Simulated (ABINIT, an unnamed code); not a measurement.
**A GW run on AlGaP2 (zincblende [001] superlattice) (P-4m2) in ABINIT, with inputs changed**

What do changed inputs do to GW on AlGaP2 (zincblende [001] superlattice) (P-4m2)?

Main program and level: ABINIT 10.8.3; LDA and many-body steps on it, plane waves.

The structure was built from a prototype and need not be the compound's stable phase.

**1. Starting point**

Symmetry: P-4m2, No. 115, tetragonal system. Conventional cell: a = 3.832 Å, b = 3.832 Å, c = 5.405 Å, α = 90.00°, β = 90.00°, γ = 90.00°. Nearest to Ga lie 4 P at 2.34 Å. P has 2 Ga at 2.34 Å and 2 Al at 2.35 Å nearest. Nearest to Al lie 4 P at 2.35 Å. It derives from GaP. Farther neighbours are not listed.

Coordinates:

```cif
data_structure
_symmetry_space_group_name_H-M 'P 1'
_symmetry_Int_Tables_number 1
_cell_length_a 3.8318
_cell_length_b 3.8318
_cell_length_c 5.4048
_cell_angle_alpha 90.000
_cell_angle_beta 90.000
_cell_angle_gamma 90.000
_cell_volume 79.36
loop_
_atom_site_label
_atom_site_type_symbol
_atom_site_fract_x
_atom_site_fract_y
_atom_site_fract_z
_atom_site_occupancy
Ga1 Ga 0.00000 0.00000 0.12500 1
P2 P 0.50000 0.00000 0.37425 1
Al3 Al 0.50000 0.50000 0.62500 1
P4 P 0.00000 0.50000 0.87575 1
```

The structure was relaxed with LDA. The structure type comes from a generator and need not be one that this composition takes. The runs that relaxed it are not among those shown.

**2. Screening, 4×4×4 mesh, 128 bands, screening to 176.9 eV**

This step: ABINIT 10.8.3; RPA screening on LDA, plane waves, norm-conserving pseudopotentials.

The RPA dielectric matrix is built and inverted for each q.

File run.abi:

```
acell 3*1.0 Angstrom
rprim 
  3.831797478269 -0.000000000000 -0.000000000000
  -0.000000000000 3.831797478269 0.000000000000
  -0.000000000000 0.000000000000 5.404841216857
ntypat 3
znucl 31 15 13
natom 4
typat 1 2 3 2
xred 
  0.000000000000 0.000000000000 0.125000000000
  0.500000000000 0.000000000000 0.374249172141
  0.500000000000 0.500000000000 0.625000000000
  0.000000000000 0.500000000000 0.875750827859
pp_dirpath "pseudos"
pseudos "Ga.upf, P.upf, Al.upf"
ecut 45
ngkpt 4 4 4
nshiftk 1
shiftk 0 0 0
kptopt 1
chksymbreak 0
istwfk *1
occopt 1
irdwfk 1
optdriver 3
nband 128
ecuteps 6.5
inclvkb 2
awtr 1
symchi 1
indata_prefix "in"
outdata_prefix "out"
tmpdata_prefix "tmp"
```

On the command line:

```bash
OMP_NUM_THREADS=1 mpirun -n 4 abinit run.abi > log
```

What it wrote:

```text
.Version 10.8.3 of ABINIT. v10.8.2 released Aug 2026.

 Symmetries : space group P-4 m 2 (#115); Bravais tP (primitive tetrag.)
[... echo of the input left out ...]
== DATASET  1 ==================================================================
-   mpi_nproc: 4, omp_nthreads: 1 (-1 if OMP is not activated)

--- !DatasetInfo
iteration_state: {dtset: 1, }
dimensions: {natom: 4, nkpt: 18, mband: 128, nsppol: 1, nspinor: 1, nspden: 1, mpw: 7774, }
cutoff_energies: {ecut:  45.0, pawecutdg:  -1.0, }
electrons: {nelect:   3.40000000E+01, charge:   0.00000000E+00, occopt:   1.00000000E+00, tsmear:   1.00000000E-02, }

 SCREENING: Calculation of the susceptibility and dielectric matrices

 Based on a program developped by R.W. Godby, V. Olevano, G. Onida, and L. Reining.
 Incorporated in ABINIT by V. Olevano, G.-M. Rignanese, and M. Torrent.
.Using double precision arithmetic ; gwpc =  8

[... cell and pseudopotentials left out ...]
--------------------------------------------------------------------------------

 ==== K-mesh for the wavefunctions ====
 Number of points in the irreducible wedge :    18
[... list of points left out ...]
 Together with  8 symmetry operations and time-reversal symmetry
 yields    64 points in the full Brillouin Zone.

 ==== Q-mesh for the screening function ====
 Number of points in the irreducible wedge :    18
[... list of points left out ...]
 Together with  8 symmetry operations and time-reversal symmetry
 yields    64 points in the full Brillouin Zone.

 setmesh: FFT mesh size selected  =    36x   36x   48
          total number of points  =        62208

 vcoul_init : cutoff-mode = AUXILIARY_FUNCTION
 q-points for optical limit:   1
     1)      0.000010    0.000020    0.000030

- screening: taking advantage of time-reversal symmetry
- Maximum band index for partially occupied states nbvw = 17
- Remaining bands to be divided among processors   nbcw = 111
- Number of bands treated by each node ~27

 Number of electrons calculated from density =   34.0000; Expected =   34.0000
 average of density, n =  0.063488
 r_s =    1.5550
 omega_plasma =   24.3054 [eV]

 calculating chi0 at frequencies [eV] :
  1    0.000000E+00    0.000000E+00
  2    0.000000E+00    2.430540E+01

--------------------------------------------------------------------------------
  q-point number  1        q = ( 0.000000, 0.000000, 0.000000) [r.l.u.]
--------------------------------------------------------------------------------
[... chi0 elements left out ...]
 For q-point:  0.000010 0.000020 0.000030
  dielectric constant =  11.0611
  dielectric constant without local fields =  12.3881

  Average fulfillment of the sum rule on Im[epsilon] for q-point    1 :     48.35  [%]
[... wings left out ...]
  q-point number  2        q = ( 0.250000, 0.000000, 0.000000) [r.l.u.]
--------------------------------------------------------------------------------
[... chi0 elements left out ...]
  Average fulfillment of the sum rule on Im[epsilon] for q-point    2 :     52.91  [%]

 [... 16 further q-points ...]
```

It took 5.8 min on 4 MPI ranks of Arm Neoverse V2, shared host; peak memory 4 GiB.

This step gave:

```yaml
eps_infinity_with_local_fields_on_this_mesh_along_the_program_s_q_direction: 11.06
the_same_without_local_fields: 12.39
plasma_frequency: 24.31 eV
plane_waves_in_the_screening_matrix: 403
```

Local fields lower ε∞ by 11 %. On a Γ-centred mesh this coarse the value itself is usually too large, while a short band sum pulls it down.

**3. Base**

The self-energy is evaluated for the states that the input lists, and the levels follow from it, in one-shot runs by the linearised quasiparticle equation.

This step: G0W0 on LDA, plane waves, norm-conserving pseudopotentials.

run.abi, as its differences from that of step 2:

```diff
@@ -25,8 +25,17 @@
 irdwfk 1
-optdriver 3
+optdriver 4
 nband 128
+gwcalctyp 0
+ecutsigx 45
+symsigma 1
+nkptgw 2
+kptgw 
+  0.0000000000 0.0000000000 0.0000000000
+  0.5000000000 0.5000000000 0.0000000000
+bdgw 
+  16 19
+  15 19
 ecuteps 6.5
-inclvkb 2
-awtr 1
-symchi 1
+irdscr 1
+ppmodel 1
 indata_prefix "in"
```

What it wrote:

```text
.Version 10.8.3 of ABINIT. v10.8.2 released Aug 2026.

 Symmetries : space group P-4 m 2 (#115); Bravais tP (primitive tetrag.)
[... echo of the input left out ...]
== DATASET  1 ==================================================================
-   mpi_nproc: 4, omp_nthreads: 1 (-1 if OMP is not activated)

--- !DatasetInfo
iteration_state: {dtset: 1, }
dimensions: {natom: 4, nkpt: 18, mband: 128, nsppol: 1, nspinor: 1, nspden: 1, mpw: 7774, }
cutoff_energies: {ecut:  45.0, pawecutdg:  -1.0, }
electrons: {nelect:   3.40000000E+01, charge:   0.00000000E+00, occopt:   1.00000000E+00, tsmear:   1.00000000E-02, }

 SIGMA: Calculation of the GW corrections

 Based on a program developped by R.W. Godby, V. Olevano, G. Onida, and L. Reining.
 Incorporated in ABINIT by V. Olevano, G.-M. Rignanese, and M. Torrent.
.Using double precision arithmetic ; gwpc =  8

[... cell and pseudopotentials left out ...]
--------------------------------------------------------------------------------

 ==== K-mesh for the wavefunctions ====
 Number of points in the irreducible wedge :    18
[... list of points left out ...]
 Together with  8 symmetry operations and time-reversal symmetry
 yields    64 points in the full Brillouin Zone.

 ==== Q-mesh for screening function ====
 Number of points in the irreducible wedge :    18
[... list of points left out ...]
 Together with  8 symmetry operations and time-reversal symmetry
 yields    64 points in the full Brillouin Zone.

 vcoul_init : cutoff-mode = AUXILIARY_FUNCTION
 q-points for optical limit:   1
     1)      0.000010    0.000020    0.000030
 setmesh: FFT mesh size selected  =    45x   45x   64
          total number of points  =       129600

 Number of electrons calculated from density =   34.0000; Expected =   34.0000
 average of density, n =  0.063488
 r_s =    1.5550
 omega_plasma =   24.3054 [eV]

 === KS Band Gaps ===
  >>>> For spin  1
   Minimum direct gap =   1.4955 [eV], located at k-point      :   0.0000  0.0000  0.0000
   Fundamental gap    =   1.4397 [eV], Top of valence bands at :   0.0000  0.0000  0.0000
                                       Bottom of conduction at :   0.5000  0.5000  0.0000
 SIGMA fundamental parameters:
 PLASMON POLE MODEL  1
 number of plane-waves for SigmaX                 7731
 number of plane-waves for SigmaC and W            403
 number of plane-waves for wavefunctions          7731
 number of bands                                   128
 number of independent spin polarizations            1
 number of spinorial components                      1
 number of k-points in IBZ                          18
 number of q-points in IBZ                          18
 number of symmetry operations                       8
 number of k-points in BZ                           64
 number of q-points in BZ                           64
 number of frequencies for dSigma/dE                 9
 frequency step for dSigma/dE [eV]                0.25
 number of omega for Sigma on real axis              0
 max omega for Sigma on real axis  [eV]           0.00
 zcut for avoiding poles [eV]                     0.10

 EPSILON^-1 parameters (SCR file):
 dimension of the eps^-1 matrix on file            403
 dimension of the eps^-1 matrix used               403
 number of plane-waves for wavefunctions          7731
 number of bands                                   128
 number of q-points in IBZ                          18
 number of frequencies                               2
 number of real frequencies                          1
 number of imag frequencies                          1

 matrix elements of self-energy operator (all in [eV])

 Perturbative Calculation

--- !SelfEnergy_ee
iteration_state: {dtset: 1, }
kpoint     : [   0.000,    0.000,    0.000, ]
spin       : 1
KS_gap     :    1.495
QP_gap     :    2.316
Delta_QP_KS:    0.821
data: !SigmaeeData |
     Band     E0 <VxcDFT>   SigX SigC(E0)      Z dSigC/dE  Sig(E)    E-E0       E
       16   4.796 -12.580 -14.635   1.332   0.774  -0.292 -13.140  -0.560   4.236
       17   4.796 -12.580 -14.635   1.332   0.774  -0.292 -13.140  -0.560   4.236
       18   6.291  -9.593  -5.643  -3.622   0.798  -0.253  -9.331   0.261   6.553
       19   6.525 -11.318  -6.997  -3.635   0.793  -0.261 -10.774   0.544   7.069

--- !SelfEnergy_ee
iteration_state: {dtset: 1, }
kpoint     : [   0.500,    0.500,    0.000, ]
spin       : 1
KS_gap     :    3.850
QP_gap     :    4.856
Delta_QP_KS:    1.006
data: !SigmaeeData |
     Band     E0 <VxcDFT>   SigX SigC(E0)      Z dSigC/dE  Sig(E)    E-E0       E
       15   2.327 -11.480 -14.308   2.048   0.764  -0.309 -12.076  -0.596   1.731
       16   2.327 -11.480 -14.308   2.048   0.764  -0.309 -12.076  -0.596   1.731
       17   2.386 -10.990 -14.055   2.101   0.762  -0.312 -11.725  -0.735   1.651
       18   6.236  -9.313  -5.401  -3.574   0.801  -0.248  -9.042   0.271   6.506
       19   6.236  -9.313  -5.401  -3.574   0.801  -0.248  -9.042   0.271   6.506

== END DATASET(S) ==============================================================
================================================================================

 -outvars: echo values of variables after computation  --------
           etotal      0.0000000000E+00
            nband         128
             nkpt          18
          spgroup         115
 [... the other variables as echoed above ...]

 Calculation completed.
```

It took 38 s on 4 MPI ranks; peak memory 3.6 GiB.

This step gave:

- G0W0 gap on the points computed: 2.270 eV
- starting gap on the mesh: 1.440 eV
- k of the valence top: 0, 0, 0
- k of the conduction bottom: 0.5, 0.5, 0
- Z at the valence top: 0.774
- Z at the conduction bottom: 0.801
- least direct G0W0 gap on the computed points: 2.317 eV

The gap on the mesh goes from 1.44 eV to 2.27 eV, a correction of +0.83 eV.

(Part 1 of 2 ends here.)

[Paths, hosts, dates, memory and timing lines, banners, echoed tables and standing remarks are left out of the program output.]

[Logs are printed without paths, hosts, clocks, repeated set-up lines and the standing remarks that a program may print on its own settings, such as how far it seeks lower states.]

[Runs of the session that timed out or met a known fault of the program may be left out.]

[Hosts, paths, dates, database ids (printed as entryN), source tags and the programs' standing remarks are cut or masked in the printed files.]

[G0W0 gaps are taken among the corrected bands and points alone; a level outside them can change the order at an edge.]

[Where the unnamed code stands beside ABINIT at settings called matched, ABINIT's density can come from a denser mesh and the files from another edition; pairs whose starting gaps differed by over 0.03 eV were left out, so agreement reads better than it is.]
